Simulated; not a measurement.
# Stack of Ti2CO2 MXene under Ti2NCl2 MXene, unshifted in a perpendicular field, part 3 of 3

Wanted: the out-of-plane response of the stack of Ti2CO2 MXene under Ti2NCl2 MXene, unshifted. A positive field points along +c.

Plane-wave DFT, r2SCAN-D4, built-in PAW.

So far. Step 7 (Atoms held, field -0.2 V/Å): The dipole is -0.0777 e·Å, -0.128 e·Å from its value without field. Step 8 (Single point, field 0.35 V/Å): The dipole is 0.274 e·Å, 0.224 e·Å from its value without field.

## 9. Response, atoms held

This step: plane-wave DFT, r2SCAN-D4, built-in PAW; response to a field along the normal, atoms held.

The dipoles give the slope, and the difference of two potentials shows where the field is screened.

Numbers from this step:

| Item | Value |
| --- | --- |
| equivalent conductor thickness p/(ε₀AE) | 13.93 Å |
| distance between the outer atoms | 12.72 Å |

Dipole of the cell against applied field:

```tsv
applied field (V/Å)	dipole of the cell (e·Å)
-0.200	-0.0777
-0.100	-0.0137
0.000	0.0503
0.100	0.114
0.200	0.178
0.350	0.274
```

Local field over the applied field, running mean. From the potentials at -0.1 and 0.1 V/Å; running mean over 2.5 Å. Local field over applied field against z:

```tsv
z (Å)	local field over applied field
5	0.999
6	0.993
7	0.920
8	0.653
9	0.308
10	0.0874
11	0.0284
12	0.0120
13	0.00902
14	-5.1e-4
15	-0.00620
16	-0.00370
17	-7.4e-4
18	-0.00391
19	0.0183
20	0.0765
21	0.122
22	0.302
23	0.646
24	0.923
25	0.993
26	0.999
```

Electrons, planar mean, per unit field. Table of induced electron density by z:

```tsv
z (Å)	induced electron density (e/Å³ per V/Å)
4.5	4.4e-7
5.0	1.7e-6
5.5	6.7e-6
6.0	2.6e-5
6.5	9.9e-5
7.0	3.5e-4
7.5	0.00113
8.0	0.00282
8.5	0.00351
9.0	0.00155
9.5	6.6e-4
10.0	3.7e-6
10.5	5.4e-4
11.0	1.5e-4
11.5	6.2e-5
12.0	-3.0e-4
12.5	1.7e-4
13.0	8.5e-5
13.5	1.2e-4
14.0	1.0e-4
14.5	1.9e-5
15.0	-2.7e-5
15.5	-5.5e-5
16.0	-3.4e-5
16.5	1.3e-5
17.0	-7.3e-6
17.5	2.8e-5
18.0	-1.1e-5
18.5	1.6e-4
19.0	-2.6e-4
19.5	-1.7e-4
20.0	-0.00188
20.5	2.3e-4
21.0	0.00135
21.5	-5.0e-4
22.0	-0.00187
22.5	-0.00388
23.0	-0.00274
23.5	-0.00109
24.0	-3.4e-4
24.5	-9.8e-5
25.0	-2.6e-5
25.5	-7.2e-6
26.0	-2.0e-6
```

By hand: between -0.1 and 0.1 V/Å the dipole changes by 0.1280 e·Å, a slope of 0.6400 e·Å²/V. A perfect conductor of thickness t has p = ε₀AEt, so t = 180.95 × 0.6400 / 8.316 = 13.93 Å (e/ε₀ = 180.95 V·Å, A in Å²).

The induced dipole is that of a conductor 13.93 Å thick.

## 10. Varying the input: efield.ramp_width = 0.04

This step: plane-wave DFT, r2SCAN-D4, built-in PAW.

A run with a changed input: it repeats the earlier run at 0.1 V/Å with efield.ramp_width from 0.06 to 0.04.

Contents of input.yaml:

```yaml
crystal:
  lattice:
    - [3.098722391, 0.0, 0.0]
    - [-1.5493611955, 2.6835723099, 0.0]
    - [0.0, 0.0, 30.7168412139]
  atoms:
    - { symbol: O, position: [0.3333333333, 0.6666666667, 0.2929988776] }
    - { symbol: Ti, position: [0.6666666667, 0.3333333333, 0.3208894019] }
    - { symbol: C, position: [0.0, 0.0, 0.363160643] }
    - { symbol: Ti, position: [0.3333333333, 0.6666666667, 0.4050101578] }
    - { symbol: O, position: [0.6666666667, 0.3333333333, 0.4334709203] }
    - { symbol: Cl, position: [0.3333333333, 0.6666666667, 0.528138848] }
    - { symbol: Ti, position: [0.6666666667, 0.3333333333, 0.5830644841] }
    - { symbol: "N", position: [0.0, 0.0, 0.6174117096] }
    - { symbol: Ti, position: [0.3333333333, 0.6666666667, 0.6515840558] }
    - { symbol: Cl, position: [0.6666666667, 0.3333333333, 0.7070011224] }
kpoints:
  mp_grid: { grid: [18, 18, 1] }
  band_path:
    path: [[0, 0, 0], [0.5, 0, 0], [0.33333333, 0.33333333, 0], [0, 0, 0]]
    npoints: 16
hamiltonian:
  xc: r2scan
  dispersion: d4
scf:
  occupations: { method: fermi_dirac, width: 0.02585 }
  convergence: { dr2_threshold: 1.0e-10 }
efield:
  axis: 3
  dipole_correction: true
  ramp_position: 0.97
  ramp_width: 0.04
  amplitude: 0.1
output:
  write_potential: true
  write_density: true
  volumetric_format: npy
```

Launch:

```sh
> dft run input.yaml --threads 4 --pin off --max-ram 12288MiB --backend cpu --events-out ev --progress --plain --runs-dir out
```

Numbers of over 12 decimals in the logs are rounded to 6 here.

Output:

```text
[...]
Crystal: 10 atoms, lattice volume = 255.430 Å³
Basis set: ecut = 500 eV, 6533 PW (Γ), exchange–correlation on 96×96×900 points (64 copies of the dense FFT grid, shifted against one another)
Bands: 52, of which v1, the nominal top of the filled ones, is band 42 counted from 1 (41 counted from 0)
Symmetry: 6 space group operations
[...]
k-points: 37 of 324 (time reversal used)
[...]
SCF iter   1: F=—  HF=-13974.083552 eV  |F-HF|=—  |Δ(HF+E_count)|=         —  Δρ=1.64e-2  dr2=1.62e0  dr2_τ=5.37e-1  ethr=1.77e-3  p=0.058 e·Å  D=4.14e-2 V/Å  ΔV_dip=-1.27 eV  dr2_dipole=1.69e-2  V_vac-E_F(+/−)=6.03/4.52 eV  ⟨swp⟩=7.4  Hψ=8467  notcnv=0
[...]
SCF iter  25: F=-13974.174775 eV  HF=-13974.174775 eV  |F-HF|=2.36e-11  |Δ(HF+E_count)|=  1.86e-10  Δρ=2.44e-8  dr2=3.71e-12  dr2_τ=1.29e-13  ethr=1.00e-12  p=0.114 e·Å  D=8.09e-2 V/Å  ΔV_dip=-2.49 eV  dr2_dipole=6.35e-13  V_vac-E_F(+/−)=4.76/4.46 eV  ⟨swp⟩=12.3  Hψ=5909  notcnv=0
SCF 1 converged in 25 iterations: F = -13974.174775 eV  dr2 = 3.71e-12
[...]
SCF converged after 25 iterations
Free energy (F): -13974.174775 eV
[...]
Internal energy: -13974.167254 eV  (E = F + TS)
E sigma→0 (E₀):  -13974.171015 eV
Entropy (-TS):   -0.007521 eV (-0.752 meV/atom)
Fermi energy:    3.624301 eV
Dipole field:    D = 0.080950 V/Å  (p = 0.114269 e·Å, saw-weighted, corrected)
Work function:   not extracted (applied field tilts the vacuum); planar V_es + V_field profile in the machine report
[...]
--- Band table (eV; the first three rows and the last of 37) ---
  k-point 0: bands = [... 38 lower, 2.8944, 2.8944, 2.9092, 2.9092, 3.6385, 3.7200, 3.7200, 4.6135, ... 6 higher]
  k-point 1: bands = [... 38 lower, 2.5286, 2.6576, 2.8628, 2.9791, 3.6568, 3.8979, 3.9675, 4.4441, ... 6 higher]
  k-point 2: bands = [... 38 lower, 2.1484, 2.2593, 2.6832, 3.1647, 3.7199, 3.9508, 4.3558, 4.4971, ... 6 higher]
  k-point 36: bands = [... 38 lower, 0.1969, 0.2616, 3.5632, 3.6520, 3.6588, 4.2216, 4.6045, 4.6118, ... 6 higher]
```

It took 57 s on 4 threads of Intel Xeon Platinum 8259CL at 2.50GHz (Skylake/Cascade Lake), shared host; peak memory 1.5 GiB.

Numbers from this step:

| Item | Value |
| --- | --- |
| energy at zero smearing | -13974.1710 eV |
| dipole along the normal | 0.1143 e·Å |

Electronic bands along the path, in eV, zero at the Fermi level:

```tsv
point	band 38	band 39	band 40	band 41	band 42	band 43	band 44	band 45
Γ	-1.63	-0.73	-0.73	-0.72	-0.72	0.01	0.10	0.10
halfway	-3.36	-2.15	-1.91	-1.77	0.18	0.26	0.36	0.96
M	-4.00	-2.57	-2.45	-2.39	0.00	1.19	1.33	1.40
halfway	-3.87	-3.12	-2.77	-1.61	0.39	0.73	0.99	1.11
K	-3.69	-3.43	-3.36	-0.06	0.03	0.03	0.60	0.98
halfway	-3.38	-2.76	-2.08	-1.35	-0.50	0.26	1.04	1.18
Γ	-1.63	-0.73	-0.73	-0.72	-0.72	0.01	0.10	0.10
```

```tsv
quantity	this run	earlier run	difference
dipole along the normal (e·Å)	0.1143	0.1143	-2.0e-6
```

The dipole moves by under 0.5 % or 5e-5 e·Å. The run took 25 SCF cycles against 24.

Of the bands kept, 1 crosses the Fermi level on this path.

## 11. The same run with other settings

An input spoilt on purpose, to show how the run answers: it repeats the earlier run at 0.1 V/Å with efield.axis from 3 to 0, and scf.max_iter set to 50.

Edit input.yaml of step 10 so:

```diff
@@ -27,7 +27,8 @@
   convergence: { dr2_threshold: 1.0e-10 }
+  max_iter: 50
 efield:
-  axis: 3
+  axis: 0
   dipole_correction: true
   ramp_position: 0.97
-  ramp_width: 0.04
+  ramp_width: 0.06
   amplitude: 0.1
```

Output:

```text
Error: invalid value for `efield.axis`: must be in [1, 3]; got 0
```

The job ended after 0.03 s (4 threads; peak memory 0.042 GiB).

The input was rejected at the start.

The program's message: “Error: invalid value for `efield.axis`: must be in [1, 3]; got 0”

The fault put into the input: an axis of 0, outside the range 1 to 3.

## 12. What came out

```
gap without field                          : none
work function, upper face                  : 4.09 eV
step between the vacuum levels             : -1.09 eV
equivalent conductor thickness, atoms held : 13.9 Å
```

In words: The induced dipole equals that of a perfect conductor 13.93 Å thick, while the outer atoms lie 12.72 Å apart. The two faces differ: the vacuum level above lies 1.09 eV lower than the one below. There is no gap over 0.03 eV, with or without the field. The first relaxation ran with spin and lost its moment, and the later runs have none; other magnetic states were not tried. The MXene's terminations sit over the metal atoms of its far layer; the site over carbon or nitrogen, which some compounds prefer, was not run.

[Logs are printed without paths, hosts, clocks, repeated set-up lines and the standing remarks that a program may print on its own settings, such as how far it seeks lower states.]

[Hosts, paths, dates, database ids (printed as entryN), source tags and the programs' standing remarks are cut or masked in the printed files.]

[Maps of the electrostatic potential energy from the program leave out the sawtooth potential of an applied field or a dipole correction, so their vacuum need not be flat; planar profiles and work functions include it.]
